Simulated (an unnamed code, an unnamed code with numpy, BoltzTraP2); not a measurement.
**Strain and the band edges of TlZnCl3 (invented, perovskite type)**

Wanted: volume and shear deformation potentials of TlZnCl3 (invented, perovskite type), with elastic constants from the same runs. The cell was relaxed beforehand at this level; its volume lies 18.0 % under that of the starting entry.

Main program and level: unnamed code; DFT LDA, scalar-relativistic, plane waves, PAW.

**1. Set-up**

Symmetry: Pm-3m, No. 221, cubic system. Conventional cell: a = 4.774 Å, b = 4.774 Å, c = 4.774 Å, α = 90.00°, β = 90.00°, γ = 90.00°. Tl has 12 Cl at 3.38 Å nearest. Nearest to Zn lie 6 Cl at 2.39 Å. Cl has 2 Zn at 2.39 Å nearest. Farther neighbours and most contacts between anions are not listed.

**2. Tight relaxation**

The runs that follow take small differences, which need a base closer to rest than an ordinary relaxation gives.

File input.yaml:

```yaml
crystal:
  lattice:
    - [4.7742674888, 0.0, 0.0]
    - [0.0, 4.7742674888, 0.0]
    - [0.0, 0.0, 4.7742674888]
  atoms:
    - { symbol: Tl, position: [0.0, 0.0, 0.0] }
    - { symbol: Zn, position: [0.5, 0.5, 0.5] }
    - { symbol: Cl, position: [0.5, 0.5, 0.0] }
    - { symbol: Cl, position: [0.5, 0.0, 0.5] }
    - { symbol: Cl, position: [0.0, 0.5, 0.5] }
kpoints:
  mp_grid: { grid: [6, 6, 6] }
hamiltonian:
  xc: lda
scf:
  occupations: { method: fixed }
output:
  forces: true
  stress: true
  eigenvalues: true
relax:
  adjacent_minimum: "off"
  f_tol: 0.001
  max_steps: 60
  cell: { stress_tol: 0.01 }
```

Launch:

```
$ dft run input.yaml --threads 4 --pin off --max-ram 9216MiB --backend cpu --events-out ev --progress --plain --runs-dir out
```

Numbers of over 12 decimals in the logs are rounded to 6 here.

What it wrote:

```text
Engine: dft, x86_64-unknown-linux-gnu
Pseudopotentials: kind: paw
Pseudopotential: Tl, paw, valence charge 13, recommended cutoff 420 eV (normal), Tl.paw
Pseudopotential: Zn, paw, valence charge 12, recommended cutoff 420 eV (normal), Zn.paw
Pseudopotential: Cl, paw, valence charge 7, recommended cutoff 420 eV (normal), Cl.paw
Functional definition: SPW92
  exchange = slater_x
[...]
cell:  # Å, volume = 108.8065 Å³
    - [4.774028, 0, 0]
    - [0, 4.774028, 0.0]
    - [0, 0.0, 4.774028]
  atoms:
    - { symbol: Tl, position: [0, 0, 0] }
    - { symbol: Zn, position: [0.500000, 0.500000, 0.500000] }
    - { symbol: Cl, position: [0.500000, 0.500000, 0] }
    - { symbol: Cl, position: [0.500000, 0, 0.500000] }
    - { symbol: Cl, position: [0, 0.500000, 0.500000] }
[key lines of the parts left out:]
SCF converged after 5 iterations
Free energy (F): -17530.032173 eV
Fermi energy:    4.803394 eV
P = ⅓ Tr σ = -0.0042 GPa (-0.042 kbar)
```

It took 1.1 s on 4 threads of AMD EPYC 9R45, shared host; peak memory 0.5 GiB.

Little changed from the start: no atom moved by 0.005 Å and no cell edge by 0.1 %.

This step gave:

```yaml
free_energy: -17530.0322 eV
pressure: -0.004183 GPa
energy_per_atom: -3506.0064 eV
volume_per_atom: 21.76 Å³
vbm_k: -0.5, -0.5, -0.5
cbm_k: 0, 0, 0
gap_on_the_ground_state_mesh: 1.580 eV
direct_gap_on_the_ground_state_mesh: 2.431 eV
```

**3. Curvature at the band edges**

The curvature is taken from levels at small steps around each extremum, in 13 directions and at two step lengths.

File input.yaml:

```yaml
crystal:
  lattice:
    - [4.7740275097, 0.0, 0.0]
    - [0.0, 4.7740275097, 0.0]
    - [0.0, 0.0, 4.7740275097]
  atoms:
    - { symbol: Tl, position: [0.0, 0.0, 0.0] }
    - { symbol: Zn, position: [0.5, 0.5, 0.5] }
    - { symbol: Cl, position: [0.5, 0.5, 0.0] }
    - { symbol: Cl, position: [0.5, 0.0, 0.5] }
    - { symbol: Cl, position: [0.0, 0.5, 0.5] }
kpoints:
  mp_grid: { grid: [6, 6, 6] }
hamiltonian:
  xc: lda
scf:
  occupations: { method: gaussian, width: 0.01 }
  n_extra_bands: 11
output:
  eigenvalues: true
  eigenstates:
    kpoints:
      - [0.0, 0.0, 0.0]
      - [0.006078481, 0.0, 0.0]
      - [0.0, 0.006078481, 0.0]
      - [0.0, 0.0, 0.006078481]
      - [0.004298135, 0.004298135, 0.0]
      - [0.004298135, -0.004298135, 0.0]
      - [0.004298135, 0.0, 0.004298135]
      - [0.004298135, 0.0, -0.004298135]
      [... 151 more points cut here ...]
checkpoint:
  read: start.run
  write: ck
  compress: false
  write_wavefunctions: false
  write_every: 100000
```

What it wrote:

```text
[...]
Crystal: 5 atoms, lattice volume = 108.806 Å³
Basis set: ecut = 420 eV, 2103 PW (Γ)
Bands: 34, of which v1, the nominal top of the filled ones, is band 23 counted from 1 (22 counted from 0)
Symmetry: 48 space group operations
[...]
k-points: 20 of 216
[...]
--- Band table (eV; the first three rows and the last of 20) ---
  k-point 0: bands = [... 19 lower, 3.7663, 3.9526, 3.9526, 3.9526, 6.3835, 11.9693, 11.9693, 11.9693, ... 7 higher]
  k-point 1: bands = [... 19 lower, 3.7156, 3.8959, 3.9316, 3.9316, 7.1082, 10.7521, 11.5203, 11.5203, ... 7 higher]
  k-point 2: bands = [... 19 lower, 3.6189, 3.9879, 3.9879, 4.3248, 8.5484, 9.3879, 10.9625, 10.9625, ... 7 higher]
  k-point 19: bands = [... 19 lower, 4.7235, 4.7235, 4.8034, 4.8034, 11.1627, 11.1627, 11.1627, 11.6788, ... 7 higher]
[key lines of the parts left out:]
SCF converged after 3 iterations
Free energy (F): -17530.032173 eV
Fermi energy:    5.593450 eV
```

Run time: 1.9 s. Hardware: 4 threads; peak memory 0.62 GiB; 7 s of CPU time.

Numbers from this step:

| Quantity | Value |
| --- | --- |
| gap | 1.580 eV |
| least direct gap at the extrema | 2.431 eV |

Principal masses from central differences at 0.008 and 0.03 1/Å; none where several bands meet, where no mass tensor could be fitted or where the gap at the point is too small for a parabola. Band extrema:

```tsv
band	point	k1	k2	k3	valleys in the zone	degeneracy	E - E_VBM (eV)	direct gap there (eV)	m1 (m_e)	m2 (m_e)	m3 (m_e)	DOS mass of one valley (m_e)	conductivity mass (m_e)	non-parabolicity (1/eV)
conduction	Γ	0	0	0	1	1	1.58	2.431	0.216	0.216	0.216	0.216	0.216	-
valence	R	-0.5	-0.5	-0.5	1	2	0	6.359	-	-	-	-	-	-
valence	X	0	0	-0.5	3	1	-0.0718	3.854	0.354	2.03	2.03	1.13	0.787	-
```

The refined gap is 1.580 eV, within a few meV of the value on the ground-state mesh. Spin–orbit coupling is left out, and with these heavy atoms it can move the edges and change the masses.

**4. Strained cell: uniform, +0.5 %**

Uniform scaling of the cell gives the volume potentials and the stiffness against it.

The cell differs from the one that the last finished run ended in (a 4.774 → 4.798 Å, b 4.774 → 4.798 Å, c 4.774 → 4.798 Å).

File input.yaml:

```yaml
crystal:
  lattice:
    - [4.7978976472, 0.0, 0.0]
    - [0.0, 4.7978976472, 0.0]
    - [0.0, 0.0, 4.7978976472]
  atoms:
    - { symbol: Tl, position: [0.0, 0.0, 0.0] }
    - { symbol: Zn, position: [0.5, 0.5, 0.5] }
    - { symbol: Cl, position: [0.5, 0.5, 0.0] }
    - { symbol: Cl, position: [0.5, 0.0, 0.5] }
    - { symbol: Cl, position: [0.0, 0.5, 0.5] }
kpoints:
  mp_grid: { grid: [6, 6, 6] }
hamiltonian:
  xc: lda
scf:
  occupations: { method: gaussian, width: 0.01 }
  n_extra_bands: 8
output:
  forces: true
  stress: true
  eigenvalues: true
  eigenstates: { kpoints: [[0.0, 0.0, 0.0], [0.5, 0.5, 0.5]] }
  write_potential: true
  volumetric_format: npy
```

What it wrote:

```text
[...]
Crystal: 5 atoms, lattice volume = 110.447 Å³
Basis set: ecut = 420 eV, 2109 PW (Γ)
Bands: 31, of which v1, the nominal top of the filled ones, is band 23 counted from 1 (22 counted from 0)
[... 1 set-up line as in the run before ...]
[...]
k-points: 20 of 216
[...]
k-point 0: bands = [... 19 lower, 3.6096, 3.7868, 3.7868, 3.7868, 6.1429, 11.7181, 11.7181, 11.7181, ... 4 higher]
  k-point 1: bands = [... 19 lower, 3.5600, 3.7247, 3.7669, 3.7669, 6.8638, 10.5319, 11.2885, 11.2885, ... 4 higher]
  k-point 2: bands = [... 19 lower, 3.4652, 3.8216, 3.8216, 4.1323, 8.2974, 9.1815, 10.7449, 10.7449, ... 4 higher]
  k-point 19: bands = [... 19 lower, 4.5425, 4.5425, 4.5927, 4.5927, 10.9539, 10.9539, 10.9539, 11.4264, ... 4 higher]
[key lines of the parts left out:]
SCF converged after 7 iterations
Free energy (F): -17530.028175 eV
Fermi energy:    5.367825 eV
P = ⅓ Tr σ = -0.7665 GPa (-7.665 kbar)
```

Run time: 0.58 s. Hardware: 4 threads; peak memory 0.5 GiB; 1.8 s of CPU time.

From the run's Fermi level; bands 1 to 23 are filled. Levels at the listed points:

```tsv
k1	k2	k3	band 21 (eV)	band 22 (eV)	band 23 (eV)	band 24 (eV)	band 25 (eV)	band 26 (eV)
0	0	0	-1.581	-1.581	-1.581	0.7751	6.35	6.35
0.5	0.5	0.5	-0.8254	-0.7751	-0.7751	5.586	5.586	5.586
```

The pressure is -0.77 GPa.

The run ends at a pressure of -0.77 GPa.

**5. Strained cell: uniform, -0.5 %**

The same strain reversed: the difference of the two runs gives the linear term.

The cell differs from the one that the last finished run ended in (a 4.798 → 4.750 Å, b 4.798 → 4.750 Å, c 4.798 → 4.750 Å).

Changes to input.yaml since step 4:

```diff
@@ -2,5 +2,5 @@
   lattice:
-    - [4.7978976472, 0.0, 0.0]
-    - [0.0, 4.7978976472, 0.0]
-    - [0.0, 0.0, 4.7978976472]
+    - [4.7501573721, 0.0, 0.0]
+    - [0.0, 4.7501573721, 0.0]
+    - [0.0, 0.0, 4.7501573721]
   atoms:
```

What it wrote:

```text
[...]
Crystal: 5 atoms, lattice volume = 107.183 Å³
Basis set: ecut = 420 eV, 2103 PW (Γ)
Bands: 31, of which v1, the nominal top of the filled ones, is band 23 counted from 1 (22 counted from 0)
[... 1 set-up line as in the run before ...]
[...]
k-points: 20 of 216
[...]
k-point 0: bands = [... 19 lower, 3.9261, 4.1221, 4.1221, 4.1221, 6.6297, 12.2252, 12.2252, 12.2252, ... 4 higher]
  k-point 1: bands = [... 19 lower, 3.8744, 4.0708, 4.1000, 4.1000, 7.3582, 10.9762, 11.7558, 11.7558, ... 4 higher]
  k-point 2: bands = [... 19 lower, 3.7759, 4.1578, 4.1578, 4.5213, 8.8029, 9.6002, 11.1838, 11.1838, ... 4 higher]
  k-point 19: bands = [... 19 lower, 4.9084, 4.9084, 5.0192, 5.0192, 11.3758, 11.3758, 11.3758, 11.9363, ... 4 higher]
[key lines of the parts left out:]
SCF converged after 7 iterations
Free energy (F): -17530.028113 eV
Fermi energy:    5.824498 eV
P = ⅓ Tr σ = 0.8183 GPa (8.183 kbar)
```

Elapsed: 0.53 s, on 4 threads; peak memory 0.48 GiB.

From the run's Fermi level; bands 1 to 23 are filled. Levels at the listed points:

```tsv
k1	k2	k3	band 21 (eV)	band 22 (eV)	band 23 (eV)	band 24 (eV)	band 25 (eV)	band 26 (eV)
0	0	0	-1.702	-1.702	-1.702	0.8052	6.401	6.401
0.5	0.5	0.5	-0.9161	-0.8052	-0.8052	5.551	5.551	5.551
```

The pressure is 0.82 GPa.

The run ends at a pressure of 0.82 GPa.

**6. Strained cell: along z, +0.5 %**

A stretch along z lowers the symmetry: it can split degenerate edges and shift valleys on the z axis against those on x and y.

The cell differs from the one that the last finished run ended in (a 4.750 → 4.774 Å, b 4.750 → 4.774 Å, c 4.750 → 4.798 Å).

Changes to input.yaml since step 5:

```diff
@@ -2,5 +2,5 @@
   lattice:
-    - [4.7501573721, 0.0, 0.0]
-    - [0.0, 4.7501573721, 0.0]
-    - [0.0, 0.0, 4.7501573721]
+    - [4.7740275097, 0.0, 0.0]
+    - [0.0, 4.7740275097, 0.0]
+    - [0.0, 0.0, 4.7978976472]
   atoms:
```

What it wrote:

```text
[...]
Crystal: 5 atoms, lattice volume = 109.351 Å³
Basis set: ecut = 420 eV, 2105 PW (Γ)
Bands: 31, of which v1, the nominal top of the filled ones, is band 23 counted from 1 (22 counted from 0)
Symmetry: 16 space group operations
[...]
k-points: 40 of 216
[...]
k-point 0: bands = [... 19 lower, 3.7157, 3.8935, 3.8935, 3.9048, 6.3030, 11.8682, 11.8938, 11.8938, ... 4 higher]
  k-point 1: bands = [... 19 lower, 3.6607, 3.8390, 3.8785, 3.8785, 7.0203, 10.6739, 11.4547, 11.4547, ... 4 higher]
  k-point 2: bands = [... 19 lower, 3.5677, 3.9349, 3.9349, 4.2471, 8.4386, 9.3258, 10.9071, 10.9071, ... 4 higher]
  k-point 39: bands = [... 19 lower, 4.6582, 4.6718, 4.7204, 4.7451, 11.0488, 11.1148, 11.1148, 11.5932, ... 4 higher]
[key lines of the parts left out:]
SCF converged after 8 iterations
Free energy (F): -17530.031429 eV
Fermi energy:    5.524032 eV
P = ⅓ Tr σ = -0.2625 GPa (-2.625 kbar)
```

It took 0.87 s on 4 threads; peak memory 0.53 GiB; 2.9 s of CPU time.

From the run's Fermi level; bands 1 to 23 are filled. Levels at the listed points:

```tsv
k1	k2	k3	band 21 (eV)	band 22 (eV)	band 23 (eV)	band 24 (eV)	band 25 (eV)	band 26 (eV)
0	0	0	-1.631	-1.631	-1.619	0.779	6.344	6.37
0.5	0.5	0.5	-0.8522	-0.8037	-0.779	5.525	5.591	5.591
```

At this level the gap is 1.56 eV on the k-mesh of the self-consistent run, which can miss the band edges.

**7. Strained cell: along z, -0.5 %**

The same strain reversed: the difference of the two runs gives the linear term.

The cell differs from the one that the last finished run ended in (c 4.798 → 4.750 Å).

Changes to input.yaml since step 6:

```diff
@@ -4,3 +4,3 @@
     - [0.0, 4.7740275097, 0.0]
-    - [0.0, 0.0, 4.7978976472]
+    - [0.0, 0.0, 4.7501573721]
   atoms:
```

What it wrote:

```text
[...]
Crystal: 5 atoms, lattice volume = 108.262 Å³
Basis set: ecut = 420 eV, 2103 PW (Γ)
Bands: 31, of which v1, the nominal top of the filled ones, is band 23 counted from 1 (22 counted from 0)
[... 1 set-up line as in the run before ...]
[...]
k-points: 40 of 216
[...]
k-point 0: bands = [... 19 lower, 3.8237, 4.0011, 4.0130, 4.0130, 6.4652, 12.0457, 12.0457, 12.0715, ... 4 higher]
  k-point 1: bands = [... 19 lower, 3.7710, 3.9537, 3.9856, 3.9856, 7.1975, 10.8310, 11.5866, 11.5866, ... 4 higher]
  k-point 2: bands = [... 19 lower, 3.6706, 4.0413, 4.0413, 4.4033, 8.6595, 9.4506, 11.0185, 11.0185, ... 4 higher]
  k-point 39: bands = [... 19 lower, 4.7893, 4.7893, 4.8622, 4.8876, 11.2109, 11.2109, 11.2784, 11.7639, ... 4 higher]
[key lines of the parts left out:]
SCF converged after 8 iterations
Free energy (F): -17530.031438 eV
Fermi energy:    5.676398 eV
P = ⅓ Tr σ = 0.2654 GPa (2.654 kbar)
```

Elapsed: 0.85 s, on 4 threads; peak memory 0.53 GiB.

From the run's Fermi level; bands 1 to 23 are filled. Levels at the listed points:

```tsv
k1	k2	k3	band 21 (eV)	band 22 (eV)	band 23 (eV)	band 24 (eV)	band 25 (eV)	band 26 (eV)
0	0	0	-1.675	-1.663	-1.663	0.7888	6.369	6.369
0.5	0.5	0.5	-0.8871	-0.8142	-0.7888	5.535	5.535	5.602
```

The run ends at a pressure of 0.27 GPa.

**8. Strained cell: shear along [111], +0.5 %**

A shear along [111] gives the trigonal potential and C44.

The cell differs from the one that the last finished run ended in (c 4.750 → 4.774 Å, α 90.0 → 89.4°, β 90.0 → 89.4°, γ 90.0 → 89.4°).

Changes to input.yaml since step 7:

```diff
@@ -2,5 +2,5 @@
   lattice:
-    - [4.7740275097, 0.0, 0.0]
-    - [0.0, 4.7740275097, 0.0]
-    - [0.0, 0.0, 4.7501573721]
+    - [4.7740275097, 0.0238701375, 0.0238701375]
+    - [0.0238701375, 4.7740275097, 0.0238701375]
+    - [0.0238701375, 0.0238701375, 4.7740275097]
   atoms:
```

What it wrote:

```text
[...]
Crystal: 5 atoms, lattice volume = 108.798 Å³
Basis set: ecut = 420 eV, 2103 PW (Γ)
Bands: 31, of which v1, the nominal top of the filled ones, is band 23 counted from 1 (22 counted from 0)
Symmetry: 12 space group operations
[...]
k-points: 32 of 216
[...]
k-point 0: bands = [... 19 lower, 3.8073, 3.9127, 3.9859, 3.9859, 6.3832, 11.8983, 12.0079, 12.0079, ... 4 higher]
  k-point 1: bands = [... 19 lower, 3.7453, 3.8839, 3.9127, 3.9778, 7.1079, 10.7513, 11.4871, 11.5595, ... 4 higher]
  k-point 2: bands = [... 19 lower, 3.6234, 3.9412, 4.0368, 4.3269, 8.5482, 9.3885, 10.9203, 11.0078, ... 4 higher]
  k-point 31: bands = [... 19 lower, 4.7173, 4.7173, 4.8162, 4.8162, 11.1339, 11.1339, 11.2223, 11.6128, ... 4 higher]
[key lines of the parts left out:]
SCF converged after 7 iterations
Free energy (F): -17530.029657 eV
Fermi energy:    5.599721 eV
P = ⅓ Tr σ = 0.0057 GPa (0.057 kbar)
```

It took 0.74 s on 4 threads; peak memory 0.52 GiB; 2.4 s of CPU time.

From the run's Fermi level; bands 1 to 23 are filled. Levels at the listed points:

```tsv
k1	k2	k3	band 21 (eV)	band 22 (eV)	band 23 (eV)	band 24 (eV)	band 25 (eV)	band 26 (eV)
0	0	0	-1.687	-1.614	-1.614	0.7835	6.299	6.408
0.5	0.5	0.5	-0.8824	-0.7835	-0.7835	5.534	5.534	5.623
```

The run ends at a pressure of 0.01 GPa.

**9. Strained cell: shear along [111], -0.5 %**

The same strain reversed: the difference of the two runs gives the linear term.

The cell differs from the one that the last finished run ended in (α 89.4 → 90.6°, β 89.4 → 90.6°, γ 89.4 → 90.6°).

Changes to input.yaml since step 8:

```diff
@@ -2,5 +2,5 @@
   lattice:
-    - [4.7740275097, 0.0238701375, 0.0238701375]
-    - [0.0238701375, 4.7740275097, 0.0238701375]
-    - [0.0238701375, 0.0238701375, 4.7740275097]
+    - [4.7740275097, -0.0238701375, -0.0238701375]
+    - [-0.0238701375, 4.7740275097, -0.0238701375]
+    - [-0.0238701375, -0.0238701375, 4.7740275097]
   atoms:
```

What it wrote:

```text
[...]
Crystal: 5 atoms, lattice volume = 108.798 Å³
Basis set: ecut = 420 eV, 2103 PW (Γ)
Bands: 31, of which v1, the nominal top of the filled ones, is band 23 counted from 1 (22 counted from 0)
[... 1 set-up line as in the run before ...]
[...]
k-points: 32 of 216
[...]
k-point 0: bands = [... 19 lower, 3.7706, 3.9503, 3.9503, 3.9949, 6.3830, 11.9364, 11.9364, 12.0416, ... 4 higher]
  k-point 1: bands = [... 19 lower, 3.7414, 3.8981, 3.9030, 3.9766, 7.1077, 10.7518, 11.4859, 11.5605, ... 4 higher]
  k-point 2: bands = [... 19 lower, 3.6239, 3.9419, 4.0361, 4.3271, 8.5481, 9.3887, 10.9214, 11.0068, ... 4 higher]
  k-point 31: bands = [... 19 lower, 4.7096, 4.7338, 4.8153, 4.8153, 11.1044, 11.1927, 11.1927, 11.6479, ... 4 higher]
[key lines of the parts left out:]
SCF converged after 8 iterations
Free energy (F): -17530.029660 eV
Fermi energy:    5.599190 eV
P = ⅓ Tr σ = 0.0055 GPa (0.055 kbar)
```

Elapsed: 0.74 s, on 4 threads; peak memory 0.52 GiB; 2.4 s of CPU time.

From the run's Fermi level; bands 1 to 23 are filled. Levels at the listed points:

```tsv
k1	k2	k3	band 21 (eV)	band 22 (eV)	band 23 (eV)	band 24 (eV)	band 25 (eV)	band 26 (eV)
0	0	0	-1.649	-1.649	-1.604	0.7838	6.337	6.337
0.5	0.5	0.5	-0.8653	-0.7839	-0.7839	5.505	5.593	5.593
```

The run ends at a pressure of 0.01 GPa.

**10. Deformation potentials**

Levels of different cells share no zero. Differences between bands need none; single edges are taken against the potential at the nuclei.

This step: DFT LDA, scalar-relativistic, plane waves, PAW (unnamed code with numpy post-processing).

Numbers from this step:

```yaml
bulk_modulus: 52.8 GPa
conduction_volume_potential: -4.715 eV, from the electrostatic potential at the nuclei
valence_volume_potential: -2.707 eV, from the electrostatic potential at the nuclei
c11: 86.5 GPa
c12: 35.9 GPa
c44: 24.6 GPa
effective_acoustic_potentials: 4.72 eV, electrons, as the scattering model takes them: the volume part, with a shear part where a uniaxial potential or b and d were obtained; below cubic symmetry the r.m.s. over the strain directions that were run, each counted once
volume_deformation_potential_of_the_gap: -2.008 eV, dE_gap/dlnV
pressure_coefficient_of_the_gap: 38 meV/GPa
```

Central differences at +-0.005; hydro per unit volume strain; trig: xy = yz = xz; mean over a degenerate set; potential at the nuclei: smooth potential under a Gaussian of 0.2 Å, mean over atoms; neither reference gives absolute potentials. Deformation, by row:

```tsv
strain	band	point	kx (Å⁻¹)	ky (Å⁻¹)	kz (Å⁻¹)	dE/d(strain), from the electrostatic potential at the nuclei (eV)	the same from the deepest semicore band (eV)	lowest branch less the mean (eV)	highest branch less the mean (eV)
hydro	conduction	Γ	0	0	0	-4.715	-	-	-
hydro	valence	R	-0.658	-0.658	-0.658	-2.707	-	0	0
zz	conduction	Γ	0	0	0	-4.718	-	-	-
zz	valence	R	-0.658	-0.658	-0.658	-2.708	-	-2.502	2.502
trig	conduction	Γ	0	0	0	0.035	-	-	-
trig	valence	R	-0.658	-0.658	-0.658	0.103	-	0	0
```

One per cent more volume, by uniform scaling, moves the gap of 1.58 eV by -20 meV.

**11. What came out**

```yaml
bulk_modulus: 52.8 GPa
conduction_volume_potential: -4.715 eV, from the electrostatic potential at the nuclei
valence_volume_potential: -2.707 eV, from the electrostatic potential at the nuclei
c11: 86.5 GPa
c12: 35.9 GPa
c44: 24.6 GPa
effective_acoustic_potentials: 4.72 eV, electrons, as the scattering model takes them: the volume part, with a shear part where a uniaxial potential or b and d were obtained; below cubic symmetry the r.m.s. over the strain directions that were run, each counted once
volume_deformation_potential_of_the_gap: -2.008 eV, dE_gap/dlnV
pressure_coefficient_of_the_gap: 38 meV/GPa
```

What this shows: The gap changes by -2.01 eV per unit of uniform volume strain, and by 38 meV per GPa of hydrostatic pressure. Uniform shrinking of the cell opens the gap. Differences between bands need no reference. Shifts of a single edge depend on the reference, and the one used here is not absolute. Spin–orbit coupling is left out, which can shift and split bands of the heavier elements. The structure was built on a prototype and is not known to exist; its stability against other structures was not tested.

[Launcher and loader lines and one remark on files are left out of these logs.]

[Logs are printed without paths, hosts, clocks, repeated set-up lines and the standing remarks that a program may print on its own settings, such as how far it seeks lower states.]

[Hosts, paths, dates, database ids (printed as entryN), source tags and the programs' standing remarks are cut or masked in the printed files.]
